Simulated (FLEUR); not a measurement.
# Magnetic state of 1 ML V on Pt(001), 1 substrate layers from several starts, part 2 of 2

Does 1 ML V on Pt(001), 1 substrate layers prefer parallel or opposed moments?

FLEUR MaX-R8.1; LDA (VWN); all-electron FLAPW film, Dirac cores, scalar-relativistic bands.

So far, largest spin moment in the muffin-tin sphere (μB): step 2 (start 1: ferro ++) 0.315; step 3 (run 2 (antiferro q=(1/2,1/2,0) +-+-)) 0.650; step 4 (run 3 (antiferro q=(0,1/2,0) +-+-)) 1.38; step 5 (run 4 (ferri +-)) 0.315.

### Step 8. Spin–orbit coupling, moments along z

Spin–orbit coupling ties the spins to the lattice and lets orbital moments form.

A new self-consistent run of the start antiferro q=(0,1/2,0) +-+-, with the moments along z. The k list default-1 (kpts.xml, not shown) is a Γ-centred 10×5×1 mesh. The seed on Pt dies away in this run, so the pattern is judged on the other seeded atoms.

inp.xml

```
<?xml version="1.0" encoding="UTF-8" standalone="no"?>
<fleurInput fleurInputVersion="0.39">
   <comment>
      VPt
   </comment>
   <calculationSetup>
      <cutoffs Kmax="3.6" Gmax="10.8" GmaxXC="10.8" numbands="138"/>
      <scfLoop itmax="120" minDistance="0.00002" maxIterBroyd="15" imix="Anderson" alpha="0.03" precondParam="0.0" spinf="2.0" sdNocoIR="T"/>
      <coreElectrons ctail="T" frcor="F" kcrel="0" coretail_lmax="0"/>
      <xcFunctional name="vwn" relativisticCorrections="F"/>
      <magnetism jspins="2"/>
      <soc l_soc="T" theta="0.0" phi="0.0" spav="F"/>
      <expertModes spex="0" secvar="F"/>
      <geometryOptimization l_f="F" forcealpha="1.0" forcemix="BFGS" epsdisp="0.00001" epsforce="0.00001"/>
      <ldaU l_linMix="F" mixParam="0.05" spinf="1.0"/>
   </calculationSetup>
   <cell>
      <bzIntegration valenceElectrons="58.0" mode="hist" fermiSmearingEnergy="0.00183747">
         <kPointListSelection listName="default-1"/>
         <xi:include xmlns:xi="http://www.w3.org/2001/XInclude" href="kpts.xml"> </xi:include>
      </bzIntegration>
      <xi:include xmlns:xi="http://www.w3.org/2001/XInclude" href="sym.xml"> </xi:include>
      <filmLattice scale="1.0" dVac="9.28" dTilda="11.78">
         <bravaisMatrixFilm>
            <row-1>    5.2404580976381219     0.0000000000000000</row-1>
            <row-2>    0.0000000000000000    10.4809161952762437</row-2>
         </bravaisMatrixFilm>
         <vacuumEnergyParameters vacuum="1" spinUp="-.25" spinDown="-.25"/>
         <vacuumEnergyParameters vacuum="2" spinUp="-.25" spinDown="-.25"/>
      </filmLattice>
   </cell>
   <atomSpecies>
      <species name="Platinum (.600" element="Pt" atomicNumber="78">
         <mtSphere radius="2.45" gridPoints="811" logIncrement="0.016"/>
         <atomicCutoffs lmax="10" lnonsphr="8"/>
         <electronConfig flipSpins="F">
            <coreConfig>(1s1/2) (2s1/2) (2p1/2) (2p3/2) (3s1/2) (3p1/2) (3p3/2) (4s1/2) (3d3/2) (3d5/2) (4p1/2) (4p3/2) (5s1/2) (4d3/2) (4d5/2) (4f5/2) (4f7/2)</coreConfig>
            <valenceConfig>(5p1/2) (5p3/2) (6s1/2) (5d3/2) (5d5/2)</valenceConfig>
            <stateOccupation state="(6s1/2)" spinUp="0.5" spinDown="0.5"/>
            <stateOccupation state="(5d3/2)" spinUp="1.8" spinDown="1.8"/>
            <stateOccupation state="(5d5/2)" spinUp="3.0" spinDown="2.4"/>
         </electronConfig>
         <energyParameters s="6" p="6" d="5" f="5"/>
         <lo type="SCLO" l="1" n="5" eDeriv="0"/>
      </species>
      <species name="Platinum (-.600" element="Pt" atomicNumber="78">
         <mtSphere radius="2.45" gridPoints="811" logIncrement="0.016"/>
         <atomicCutoffs lmax="10" lnonsphr="8"/>
         <electronConfig flipSpins="F">
            <coreConfig>(1s1/2) (2s1/2) (2p1/2) (2p3/2) (3s1/2) (3p1/2) (3p3/2) (4s1/2) (3d3/2) (3d5/2) (4p1/2) (4p3/2) (5s1/2) (4d3/2) (4d5/2) (4f5/2) (4f7/2)</coreConfig>
            <valenceConfig>(5p1/2) (5p3/2) (6s1/2) (5d3/2) (5d5/2)</valenceConfig>
            <stateOccupation state="(6s1/2)" spinUp="0.5" spinDown="0.5"/>
            <stateOccupation state="(5d3/2)" spinUp="1.8" spinDown="1.8"/>
            <stateOccupation state="(5d5/2)" spinUp="2.4" spinDown="3.0"/>
         </electronConfig>
         <energyParameters s="6" p="6" d="5" f="5"/>
         <lo type="SCLO" l="1" n="5" eDeriv="0"/>
      </species>
      <species name="Vanadium (1.501" element="V" atomicNumber="23">
         <mtSphere radius="2.45" gridPoints="811" logIncrement="0.015"/>
         <atomicCutoffs lmax="10" lnonsphr="8"/>
         <electronConfig flipSpins="F">
            <coreConfig>(1s1/2) (2s1/2) (2p1/2) (2p3/2)</coreConfig>
            <valenceConfig>(3s1/2) (3p1/2) (3p3/2) (4s1/2) (3d3/2) (3d5/2)</valenceConfig>
            <stateOccupation state="(3d3/2)" spinUp="0.6" spinDown="0.6"/>
            <stateOccupation state="(3d5/2)" spinUp="1.6505" spinDown="0.1495"/>
         </electronConfig>
         <energyParameters s="4" p="4" d="3" f="4"/>
         <lo type="SCLO" l="0" n="3" eDeriv="0"/>
         <lo type="SCLO" l="1" n="3" eDeriv="0"/>
      </species>
      <species name="Vanadium (-1.501" element="V" atomicNumber="23">
         <mtSphere radius="2.45" gridPoints="811" logIncrement="0.015"/>
         <atomicCutoffs lmax="10" lnonsphr="8"/>
         <electronConfig flipSpins="F">
            <coreConfig>(1s1/2) (2s1/2) (2p1/2) (2p3/2)</coreConfig>
            <valenceConfig>(3s1/2) (3p1/2) (3p3/2) (4s1/2) (3d3/2) (3d5/2)</valenceConfig>
            <stateOccupation state="(3d3/2)" spinUp="0.6" spinDown="0.6"/>
            <stateOccupation state="(3d5/2)" spinUp="0.1495" spinDown="1.6505"/>
         </electronConfig>
         <energyParameters s="4" p="4" d="3" f="4"/>
         <lo type="SCLO" l="0" n="3" eDeriv="0"/>
         <lo type="SCLO" l="1" n="3" eDeriv="0"/>
      </species>
   </atomSpecies>
   <atomGroups>
      <atomGroup species="Platinum (.600">
         <filmPos label="                   1">.0000000000 .0000000000 -1.7900075032</filmPos>
         <force calculate="T" relaxXYZ="TTT"/>
      </atomGroup>
      <atomGroup species="Platinum (-.600">
         <filmPos label="                   2">.0000000000 1.000/2.000 -1.7900075032</filmPos>
         <force calculate="T" relaxXYZ="TTT"/>
      </atomGroup>
      <atomGroup species="Vanadium (1.501">
         <filmPos label="                   3">1.000/2.000 1.000/4.000 1.7900075032</filmPos>
         <force calculate="T" relaxXYZ="TTT"/>
      </atomGroup>
      <atomGroup species="Vanadium (-1.501">
         <filmPos label="                   4">1.000/2.000 -1.000/4.000 1.7900075032</filmPos>
         <force calculate="T" relaxXYZ="TTT"/>
      </atomGroup>
   </atomGroups>
   <output dos="F" band="F" slice="F">
      <bandDOS minEnergy="-.5*Htr" maxEnergy="0.5*Htr" sigma="0.015" storeEVData="T"/>
      <plotting iplot="0" polar="F">
         <plot TwoD="T" vec1="  1.0  0.0  0.0" vec2="  0.0  1.0  0.0" vec3="  0.0  0.0  1.0" zero="  0.0  0.0 -0.5" file="plot"/>
      </plotting>
      <moessbauerParams electricFieldGradient="F" isomerShift="F" coreHyperfine="F" valenceHyperfine="F"/>
   </output>
</fleurInput>
```

crystal.txt

```
VPt
&input film=T cartesian=F /
2.77313100000  0.00000000000  0.00000000000
0.00000000000  5.54626200000  0.00000000000
0.00000000000  0.00000000000  1.00000000000
1.8897261246
1.0 1.0 1.0

4
78 0.00000000000  0.00000000000  -1.79000750318 : 0.600
78 0.00000000000  0.50000000000  -1.79000750318 : -0.600
23 0.50000000000  0.25000000000  1.79000750318 : 1.501
23 0.50000000000  0.75000000000  1.79000750318 : -1.501

&soc 0.0000000 0.0000000 /
&kpt div1=10 div2=5 div3=1 gamma=T /
```

Run with:

```sh
OMP_NUM_THREADS=1 inpgen -f crystal.txt > inpgen.log  # inp.xml is then edited as shown
OMP_NUM_THREADS=1 mpirun -n 4 fleur_MPI > fleur.log
```

It took 9.5 min on 4 MPI ranks of Intel Xeon 6975P-C (Granite Rapids), shared host; peak memory 1.7 GiB.

Spin moment in the muffin-tin sphere by atom:

| atom | spin moment in the muffin-tin sphere (μB) |
| --- | --- |
| Pt1 | 0.00 |
| Pt2 | 0.00 |
| V3 | 1.38 |
| V4 | -1.38 |

Read from the output:

```yaml
free_energy: -1054923.8715 eV
program_s_band_gap_on_this_mesh_in_a_metal_only_a_level_spacing: 9.10e-9 eV
magnetization: 0 μB
final_state: antiferromagnetic
orbital_moment_along_the_spin: -0.01496 μB
```

Orbital moment in the sphere, along the spin axis by atom:

```csv
atom,"orbital moment in the sphere, along the spin axis (μB)"
Pt1,0.0000
Pt2,0.0000
V3,-0.0150
V4,0.0150
```

### Step 9. Outcome

| Item | Value |
| --- | --- |
| lowest state found | antiferromagnetic (typed antiferro q=(0,1/2,0) +-+-) |
| largest site spin moment | 1.38 μB |
| next finished state | ferromagnetic, 11.6 meV a seeded atom higher |
| energy gained by spin polarisation | 12.5 meV a seeded atom |
| orbital moment on the atom of largest spin, along its spin (spin–orbit run) | -0.0150 μB |

What this shows: The lowest state found is antiferromagnetic, reached from the start antiferro q=(0,1/2,0) +-+-, with moments up to 1.38 μB. The next finished state costs 12 meV a seeded atom. Spin polarisation gains little, as in a weak itinerant magnet. On the atom of largest spin the orbital moment is almost quenched. This is the lowest of 5 finished starts, no proof of the ground state. With one substrate layer the cell is a free-standing, unrelaxed film and no surface.

[Logs and program files are shortened in this print: banners, set-up blocks, solver, clock and traceback lines can be left out without a mark of their own.]

[Logs are printed without paths, hosts, clocks, repeated set-up lines and the standing remarks that a program may print on its own settings, such as how far it seeks lower states.]

[Hosts, paths, dates, database ids (printed as entryN), source tags and the programs' standing remarks are cut or masked in the printed files.]

[Where a cell is said to come from a database of computed structures, the database is the Materials Project.]
